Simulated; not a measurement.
**Y2CF2 (MXene monolayer): band gap by G0W0 on PBE**

Wanted: the gap of Y2CF2 (MXene monolayer) with a many-body correction, and the time that it takes.

Method: PBE, then G0W0 on it, plane waves, PAW.

## 1. Set-up

The cell holds 5 atoms: 1 C, 2 Y and 2 F. Its edges and angles: a = 3.555 Å, b = 3.555 Å, c = 33.400 Å, α = 90.0°, β = 90.0°, γ = 120.0°. Vacuum lies along c.

Structure file:

```
C Y F
1.0
     3.55459    0.00000    0.00000
    -1.77730    3.07837    0.00000
     0.00000    0.00000   33.40000
C Y F
1 2 2
Direct
  0.00000 0.00000 0.50000
  0.33333 0.66667 0.54105
  0.66667 0.33333 0.45895
  0.66667 0.33333 0.57626
  0.33333 0.66667 0.42374
```

The structure was relaxed with PBE-D3(BJ). The runs that relaxed it are not among those shown. The default PAW set here is soft_2. Its files were made with PBE. The Coulomb interaction is cut off across the vacuum.

## 2. The PBE band structure

Levels along a band path and on the mesh show where this functional puts the band edges.

This step: DFT, PBE, plane waves, PAW.

The input, input.yaml:

```yaml
crystal:
  lattice:
    - [3.5545917742, 0.0, 0.0]
    - [-1.7772958871, 3.0783667766, 0.0]
    - [0.0, 0.0, 33.4]
  atoms:
    - { symbol: C, position: [0.0, 0.0, 0.5] }
    - { symbol: "Y", position: [0.3333333333, 0.6666666667, 0.5410538645] }
    - { symbol: "Y", position: [0.6666666667, 0.3333333333, 0.4589461355] }
    - { symbol: F, position: [0.6666666667, 0.3333333333, 0.5762566794] }
    - { symbol: F, position: [0.3333333333, 0.6666666667, 0.4237433206] }
  periodic: [true, true, false]
kpoints:
  mp_grid: { grid: [6, 6, 1] }
  band_path:
    path:
      - [0, 0, 0]
      - [0.5, 0, 0]
      - [0.3333333333333, 0.3333333333333, 0]
      - [0, 0, 0]
    npoints: 10
hamiltonian:
  xc: pbe
scf:
  occupations: { method: fermi_dirac, width: 0.02 }
  n_extra_bands: 5
output:
  eigenvalues: true
  write_density: true
  write_potential: true
  elf: true
  volumetric_format: npy
```

Launch:

```
> dft run input.yaml --threads 4 --pin off --max-ram 17510MiB --backend cpu --events-out ev --progress --plain --runs-dir out
```

Numbers of over 12 decimals in the logs are rounded to 6 here.

The program printed:

```text
scf.n_extra_bands = 5 over 20 filled bands (N_el = 40.0): the run solves 25 bands
Engine: dft, aarch64-unknown-linux-gnu
Pseudopotentials: kind: paw
Pseudopotential: C, paw, valence charge 4, recommended cutoff 420 eV (normal), C.paw
Pseudopotential: Y, paw, valence charge 11, recommended cutoff 420 eV (normal), Y.paw
Pseudopotential: F, paw, valence charge 7, recommended cutoff 420 eV (normal), F.paw
Functional definition: PBE
  parameter kappa = 0.804
  parameter beta = 0.066725
  exchange = pbe_x(kappa = kappa, mu = beta*pi^2/3)
  correlation = pbe_c(beta = beta)
Crystal: 5 atoms, lattice volume = 365.474 Å³
Basis set: ecut = 420 eV, 7053 PW (Γ)
Bands: 25, of which v1, the nominal top of the filled ones, is band 20 counted from 1 (19 counted from 0)
Symmetry: 12 space group operations
Space group: P-3m1 (ITA 164), of the structure as read, at distance tolerance 7.1e-5 Å
k-points: 7 of 36
Non-local potential: C, projectors of the file, l = 0: 2, l = 1: 2, l = 2: 1
Non-local potential: Y, projectors of the file, l = 0: 3, l = 1: 2, l = 2: 2, l = 3: 1
Non-local potential: F, projectors of the file, l = 0: 2, l = 1: 2, l = 2: 1
PAW form: soft (Blöchl's): semilocal exchange-correlation on the pseudo side does not see the compensation charge
PAW one-centre angular grid: C, 110 points (default); XC on 64 Gauss nodes
PAW one-centre angular grid: Y, 590 points (default); XC on 64 Gauss nodes
PAW one-centre angular grid: F, 110 points (default); XC on 64 Gauss nodes
Initial density: superposition of atomic densities (neutral atoms: chi_scale 0, normalization atom), corrected by the library's trained network
Initial wavefunctions: pseudopotential atomic-orbital guess
Functional: x = pbe(κ = 0.804, μ = 0.219515), c = pbe(β = 0.066725)
SCF iter   1: F=—  HF=-9571.437911 eV  |F-HF|=—  |Δ(HF+E_count)|=         —  Δρ=2.20e-3  dr2=1.70e-2  ethr=1.77e-3  ⟨swp⟩=10.6  Hψ=1194  notcnv=0
preconditioner: auto → Resta (q_TF=auto, 1.887 Å⁻¹)  ε∞=1.6  [insulator: Δε(μ)=1.071 eV  Ē_g=14.664 eV  σ=0.020 eV  W_gap=1.00  n_scr=20 (ndim 8)  ℏωp=11.0 eV  f_vac=0.768  D(μ)=0.00/eV (n_scr^D=0)  ε∞_Penn≈1.6  vacuum switching on, ρ_ref=1.6e-2 e/Å³]
SCF iter   2: F=—  HF=-9571.434383 eV  |F-HF|=—  |Δ(HF+E_count)|=   3.53e-3  Δρ=1.11e-3  dr2=5.01e-3  ethr=4.24e-5  ⟨swp⟩=4.7  Hψ=448  notcnv=0  defer=6
SCF iter   3: F=—  HF=-9571.434068 eV  |F-HF|=—  |Δ(HF+E_count)|=   3.15e-4  Δρ=7.07e-4  dr2=2.30e-3  ethr=1.25e-5  ⟨swp⟩=2.1  Hψ=267  notcnv=0  defer=6
SCF iter   4: F=—  HF=-9571.433739 eV  |F-HF|=—  |Δ(HF+E_count)|=   3.29e-4  Δρ=1.26e-4  dr2=4.25e-5  ethr=5.76e-6  ⟨swp⟩=3.0  Hψ=338  notcnv=0  defer=6
SCF iter   5: F=—  HF=-9571.433754 eV  |F-HF|=—  |Δ(HF+E_count)|=   1.50e-5  Δρ=6.78e-5  dr2=1.21e-5  ethr=1.06e-7  ⟨swp⟩=3.0  Hψ=373  notcnv=0  defer=6
SCF iter   6: F=—  HF=-9571.433758 eV  |F-HF|=—  |Δ(HF+E_count)|=   3.81e-6  Δρ=2.36e-5  dr2=1.11e-6  ethr=3.01e-8  ⟨swp⟩=3.3  Hψ=361  notcnv=0  defer=6
SCF iter   7: F=—  HF=-9571.433759 eV  |F-HF|=—  |Δ(HF+E_count)|=   8.91e-7  Δρ=5.21e-6  dr2=1.06e-7  ethr=2.78e-9  ⟨swp⟩=3.0  Hψ=332  notcnv=0  defer=6
SCF iter   8: F=-9571.433758 eV  HF=-9571.433759 eV  |F-HF|=2.78e-8  |Δ(HF+E_count)|=   2.09e-8  Δρ=3.57e-6  dr2=3.99e-8  ethr=2.50e-10  ⟨swp⟩=12.0  Hψ=713  notcnv=0
SCF 1 converged in 8 iterations: F = -9571.433758 eV  dr2 = 3.99e-8
  greatest PAW one-centre occupation: 0.993 electrons in one spin orbital (limit 2), on the Y atom at site 2 (counted from 0), in its partial waves of l = 0
NSCF: frozen V_eff on 31 k-points
WARN: The output density's exchange-correlation potential varies sharply where the density is thin. Do not read a vacuum level from v_tot or v_xc, or from such a field of the output density. On a cell that repeats whose density bears no net charge and no dipole along the vacuum's axis use v_es (v_loc + v_h of the components); under efield.dipole_correction with no amplitude use v_es + v_field, which holds any externa [...]
SCF converged after 8 iterations
Free energy (F): -9571.433758 eV
Harris-Foulkes:  -9571.433759 eV  (|F-HF|=2.78e-8)
Internal energy: -9571.433758 eV  (E = F + TS)
E sigma→0 (E₀):  -9571.433758 eV
Fermi energy:    -3.726340 eV
--- Per-component energies (eV) ---
  E_band       = -781.450790
  E_kinetic    = 1114.407519
  E_local      = -84269.661913  (includes V_loc(G=0)·N_el)
  E_nonlocal   = 272.406863
  E_hartree    = 41506.160055
  E_xc         = -557.741811
  E_vxc        = -666.693067  (∫ρ·V_xc dr)
  E_paw        = -6150.191881  (= ΣΔE_a)
  E_vpaw       = -244.234648  (= ΣTr[D̂ρ^β])
  E_aug_tail   = 0.004140  (compensation charges beyond the density's cutoff)
  E_ewald      = 38513.183269
  E_smearing   = -0.000000  (= −TS)
  E_closure    = -0.000000  (closes the sum)
  Σ components = -9571.433758   (vs F -9571.433758, Δ=0.00e0)
--- Band table (eV; the first three rows and the last of 7) ---
  k-point 0: bands = [... 16 lower, -9.8751, -5.7817, -4.2781, -4.2781, -1.4474 (-1.4474°), -1.2810, -1.1059, -1.1059, ... 1 higher]
  k-point 1: bands = [... 16 lower, -9.7821, -5.4890, -4.9436, -4.3606, -1.8942, -1.1492 (-1.1492°), -0.8637, -0.6837, ... 1 higher]
  k-point 2: bands = [... 16 lower, -9.8802, -5.6836, -5.0485, -4.4365, -2.8111, -0.4433, 0.1360 (0.1360°), 0.2592, ... 1 higher]
  k-point 6: bands = [... 16 lower, -9.8061, -5.5145, -5.5145, -4.9004, -1.2726, -0.2887, -0.2887, 0.3845, ... 1 higher]
  ° read free of the cell's end (the report's vacuum.weakly_bound_levels)
```

Wall time 3.5 s (4 threads of Arm Neoverse V1, shared host); peak memory 0.65 GiB.

This step gave:

- filled bands: 20
- gap: 1.111 eV
- valence top at: Γ
- conduction bottom at: k = (0.000, -0.500, 0.000)
- least direct gap: 1.277 eV
- cell height: 33.4 Å
- thickness between outer atoms: 5.094 Å
- ionisation potential (top face): 4.278 eV
- electron affinity (top face): 3.168 eV

Over mesh and path the gap is 1.111 eV, from k = Γ to k = (0.000, -0.500, 0.000). The least direct gap found is 1.277 eV, at k = (0.500, 0.000, 0.000). The program's warnings for this run: xc potential rough in thin density.

The electronic bands at the labelled points (eV, zero at the top of the highest nominally filled band):

| point | band 17 | band 18 | band 19 | band 20 | band 21 | band 22 | band 23 | band 24 |
| --- | --- | --- | --- | --- | --- | --- | --- | --- |
| Γ | -5.60 | -1.50 | 0.00 | 0.00 | 2.83 | 3.00 | 3.17 | 3.17 |
| halfway | -5.56 | -1.15 | -0.92 | -0.13 | 1.88 | 3.42 | 3.86 | 3.99 |
| M | -5.53 | -1.59 | -0.63 | -0.17 | 1.11 | 4.33 | 4.89 | 5.08 |
| halfway | -5.52 | -1.50 | -0.73 | -0.62 | 1.99 | 4.23 | 4.50 | 4.82 |
| K | -5.53 | -1.24 | -1.24 | -0.62 | 3.01 | 3.99 | 3.99 | 4.66 |
| halfway | -5.57 | -1.14 | -0.89 | -0.45 | 2.64 | 2.65 | 3.94 | 4.10 |
| Γ | -5.60 | -1.50 | 0.00 | 0.00 | 2.83 | 3.00 | 3.17 | 3.17 |

Electrostatic potential energy in the ca plane at fractional y = 0.333, with atoms of Y and F within 0.2 Å of it. With pseudopotentials it is smooth inside the atoms' cores, unlike the true potential.

Values in eV, 5 rows by 16 columns, each cell a mean:
```
  0   0   0   0   0  -2 -15 -35  -9  -3  -6 -13   0   0   0   0
  0   0   0   0   0  -3 -27 -48 -19  -2 -13 -42  -1   0   0   0
  0   0   0   0   0  -2 -15 -37 -10  -3  -6 -15   0   0   0   0
  0   0   0   0   0  -1  -4  -6  -2  -7 -11  -3   0   0   0   0
  0   0   0   0   0  -1  -4  -6  -2  -7 -12  -3   0   0   0   0
```
Columns run along c (16.0 Å, from fractional 0.24 to 0.72 of the cell; values clipped at the 3rd and 97th percentile), rows up along a (3.6 Å). Atoms in or near the plane, at fractional coordinates: Y at (0.46, 0.67), F at (0.58, 0.67).

ELF in the ca plane at fractional y = 0.333, with atoms of Y and F within 0.2 Å of it. It is the smooth field of the valence electrons, not physical close to the nuclei.

Ten even steps from '0' (0.00) to '9' (0.84), each cell a mean:
```
00000000000000000000003774235310026764100000
00000000000000000000049999512210389996310000
00000000000000000000169769811111597798410000
00000000000000000000059889711111598897310000
00000000000000000000017998313310168985200000
00000000000000000011111232256311012432100000
00000000000000000024541013787422310000000000
00000000000000000124552015887423310000000000
00000000000000000013320012477311100111000000
```
Columns run along c (16.0 Å, from fractional 0.20 to 0.68 of the cell), rows up along a (3.6 Å). Atoms in or near the plane, at fractional coordinates: Y at (0.46, 0.67), F at (0.58, 0.67).

## 3. One-shot GW

G0W0 replaces the xc potential by a self-energy built once from the orbitals of the start. Levels are corrected in the window of bands that the input names, at points of the mesh.

This step: G0W0 on PBE, plane waves, PAW.

input.yaml, the sections that differ from step 2:

```yaml
kpoints:
  mp_grid: { grid: [6, 6, 1] }
scf:
  occupations: { method: fixed }
  convergence: { dr2_threshold: 1.0e-10 }
gw:
  n_empty_bands: 338
  ecut_chi: 55.0
  qp_bands: [v2, c2]
  qp_kpoints: band_edges
  screening: { model: contour_deformation }
# crystal, hamiltonian: as in step 2
# output: removed
```

The program printed:

```text
[...]
Crystal: 5 atoms, lattice volume = 365.474 Å³
Basis set: ecut = 420 eV, 7053 PW (Γ)
Bands: 25, of which v1, the nominal top of the filled ones, is band 20 counted from 1 (19 counted from 0)
Symmetry: 12 space group operations
[...]
k-points: 7 of 36
[...]
SCF iter   1: F=—  HF=-9571.436690 eV  |F-HF|=—  |Δ(HF+E_count)|=         —  Δρ=2.21e-3  dr2=1.72e-2  ethr=1.77e-3  ⟨swp⟩=7.0  Hψ=919  notcnv=0  defer=20
[...]
SCF iter  11: F=-9571.433759 eV  HF=-9571.433759 eV  |F-HF|=5.28e-11  |Δ(HF+E_count)|=  9.09e-12  Δρ=3.53e-8  dr2=3.99e-12  ethr=1.00e-12  ⟨swp⟩=3.0  Hψ=363  notcnv=0
SCF 1 converged in 11 iterations: F = -9571.433759 eV  dr2 = 3.99e-12
[...]
NSCF: frozen V_eff on 7 k-points
G₀W₀ screening: q 1/7
[... further progress lines ...]
SCF converged after 11 iterations
Free energy (F): -9571.433759 eV
[...]
Internal energy: -9571.433759 eV  (E = F + TS)
E sigma→0 (E₀):  -9571.433759 eV
Fermi energy:    -4.278027 eV
[...]
--- Band table (eV; the first three rows and the last of 7) ---
  k-point 0: bands = [... 16 lower, -9.8752, -5.7817, -4.2780, -4.2780, -1.4474 (-1.4474°), -1.2810, -1.1059, -1.1059, ... 1 higher]
  k-point 1: bands = [... 16 lower, -9.7821, -5.4890, -4.9435, -4.3606, -1.8942, -1.1492 (-1.1492°), -0.8637, -0.6837, ... 1 higher]
  k-point 2: bands = [... 16 lower, -9.8802, -5.6836, -5.0485, -4.4365, -2.8111, -0.4433, 0.1360 (0.1360°), 0.2593, ... 1 higher]
  k-point 6: bands = [... 16 lower, -9.8061, -5.5144, -5.5144, -4.9003, -1.2726, -0.2886, -0.2886, 0.3845, ... 1 higher]
  ° read free of the cell's end (the report's vacuum.weakly_bound_levels)
--- G₀W₀: contour deformation, 7 samples at zero and on the imaginary axis and 2 off it, 36 q-points, 338 empty bands' worth ---
  eigenvalues of the whole cell's RPA ε∞ on this k-mesh (on a slab, of 1 + 4πα/V) = 1.1514, 2.9382, 2.9382; static W/v taken at q = 0 is 0.533441
  gw.qp_kpoints: band_edges: 7 of 7 stored k-points solved, in 1 pass; an edge of the gap read off the rows below is read off those points alone
    ik  band        ε_KS         Σx   Σc(E_QP)       V_xc       Z   E_QP_lin       E_QP  E_QP is
     0    19     -4.2780   -17.1634     1.8605   -15.1534  0.6910    -4.4289    -4.4275  root
     0    20     -4.2780   -17.1634     1.8605   -15.1534  0.6910    -4.4289    -4.4275  root
     0    21     -1.4474    -3.7707    -2.7427    -6.9892  0.7858    -0.9559    -0.9716  root
     0    22     -1.2810    -3.9762    -2.7091    -7.1976  0.7818    -0.7493    -0.7687  root
     1    19     -4.9435   -16.4867     1.9960   -14.2589  0.6784    -5.1793    -5.1753  root
     1    20     -4.3606   -16.9000     1.8430   -14.9028  0.6896    -4.5163    -4.5148  root
     1    21     -1.8942    -8.4489    -4.2682   -13.5194  0.7108    -1.0215    -1.0920  root
     1    22     -1.1492    -5.1762    -3.3397    -9.1057  0.7553    -0.5327    -0.5594  root
     2    19     -5.0485   -17.1598     2.3197   -14.5150  0.6811    -5.3816    -5.3736  root
     2    20     -4.4365   -16.9026     1.8939   -14.8454  0.6877    -4.6014    -4.5997  root
     2    21     -2.8111    -8.7204    -3.8722   -13.3436  0.7195    -2.0073    -2.0600  root
     2    22     -0.4433    -6.7678    -4.0064   -11.5045  0.7205     0.3383     0.2870  root
     3    19     -4.9059   -17.0783     2.2422   -14.5419  0.6832    -5.2063    -5.1999  root
     3    20     -4.4448   -17.0610     1.9347   -14.9591  0.6874    -4.6137    -4.6119  root
     3    21     -3.1674    -8.8427    -3.6953   -13.2645  0.7218    -2.3945    -2.4409  root
     3    22      0.0519    -7.7506    -4.7598   -13.3945  0.7043     1.0223     0.9360  root
     4    19     -5.1668   -17.1489     2.3102   -14.4902  0.6804    -5.5250    -5.5153  root
     4    20     -4.7318   -16.3410     1.8148   -14.3405  0.6832    -4.9199    -4.9175  root
     4    21     -1.6423    -8.3115    -4.3721   -13.4829  0.7032    -0.7702    -0.8430  root
     4    22     -1.6317    -9.5878    -4.1389   -14.5454  0.6969    -0.7337    -0.8129  root
     5    19     -4.9963   -16.3969     1.9734   -14.1804  0.6783    -5.2438    -5.2393  root
     5    20     -4.9156   -16.9256     2.2028   -14.4407  0.6820    -5.2035    -5.1976  root
     5    21     -2.2110    -9.2024    -3.9552   -13.9459  0.7082    -1.3546    -1.4226  root
     5    22     -0.4712    -8.7805    -4.6566   -14.2926  0.6744     0.4225     0.3842  root
     6    19     -5.5144   -16.9221     2.4311   -14.1913  0.6583    -5.8220    -5.8141  root
     6    20     -4.9003   -16.7489     2.1974   -14.2571  0.6834    -5.2010    -5.1946  root
     6    21     -1.2726    -8.5919    -4.5329   -13.9268  0.6924    -0.3938    -0.4707  root
     6    22     -0.2886    -8.7291    -4.7634   -14.4152  0.6597     0.6355     0.6340  root
```

Wall time 1.9 min (4 threads); peak memory 2.3 GiB.

This step gave:

```yaml
bands_summed: 358
plane_waves_in_the_screening_matrix: 341
q_points_in_the_mesh: 36
g0w0_gap_over_the_corrected_points: 1.987 eV
k_of_the_valence_top: 0, 0, 0
k_of_the_conduction_bottom: 0, -0.5, 0
starting_gap_on_the_mesh: 1.111 eV
z_at_the_valence_top: 0.6910
z_at_the_conduction_bottom: 0.7218
least_direct_g0w0_gap_over_the_corrected_points: 2.171 eV
```

Over all 7 irreducible mesh points the G0W0 gap is 1.987 eV, from k = Γ to k = (0.000, -0.500, 0.000). The PBE gap of this run on the mesh is 1.111 eV. The two states that bound the G0W0 gap lie that far apart at the start, so the correction of the gap is 1.987 − 1.111 = +0.876 eV.

Labels follow the order of the start: v1 is the top filled band, c1 the lowest empty one; levels that stay degenerate share a row, the window can cut a multiplet, doubted levels are not marked in this list, bands outside the window were not corrected, and the list may be a part of the corrected levels. Levels before and after the correction, in eV, zero at the valence-band top of each column:

|  | conduction bottom | valence top |
| --- | --- | --- |
| Kohn-Sham | 1.11 | 0.00 |
| G0W0 | 1.99 | 0.00 |

|  | level | occupation | energy (eV) |
| --- | --- | --- | --- |
| Kohn-Sham | Γ v2-v1 | 2 | 0.000 |
| Kohn-Sham | Γ c1 | 0 | 2.831 |
| Kohn-Sham | Γ c2 | 0 | 2.997 |
| Kohn-Sham | (0 -0.5 0) v2 | 2 | -0.628 |
| Kohn-Sham | (0 -0.5 0) v1 | 2 | -0.167 |
| Kohn-Sham | (0 -0.5 0) c1 | 0 | 1.111 |
| Kohn-Sham | (0 -0.5 0) c2 | 0 | 4.330 |
| G0W0 | Γ v2-v1 | 2 | 0.000 |
| G0W0 | Γ c1 | 0 | 3.456 |
| G0W0 | Γ c2 | 0 | 3.659 |
| G0W0 | (0 -0.5 0) v2 | 2 | -0.772 |
| G0W0 | (0 -0.5 0) v1 | 2 | -0.184 |
| G0W0 | (0 -0.5 0) c1 | 0 | 1.987 |
| G0W0 | (0 -0.5 0) c2 | 0 | 5.363 |

The parts of the quasiparticle energy for the two states that bound the G0W0 gap, in eV on the run's own scale (QP = start + Σx + Σc − Vxc, with Σc at the quasiparticle energy):

| edge | k | band | start | Σx | Σc | Vxc | Z | QP |
| --- | --- | --- | --- | --- | --- | --- | --- | --- |
| valence top | Γ | 19 | −4.278 | −17.163 | 1.861 | −15.153 | 0.691 | −4.428 |
| conduction bottom | (0.000, -0.500, 0.000) | 21 | −3.167 | −8.843 | −3.695 | −13.264 | 0.722 | −2.441 |

(Part 1 of 2 ends here.)

[Paths, hosts, dates, memory and timing lines, banners, echoed tables and standing remarks are left out of the program output.]

[Logs are printed without paths, hosts, clocks, repeated set-up lines and the standing remarks that a program may print on its own settings, such as how far it seeks lower states.]

[Runs of the session that timed out or met a known fault of the program may be left out.]

[Cells called generated may have been cut or substituted from an entry of the Crystallography Open Database or the Materials Project.]

[Hosts, paths, dates, database ids (printed as entryN), source tags and the programs' standing remarks are cut or masked in the printed files.]
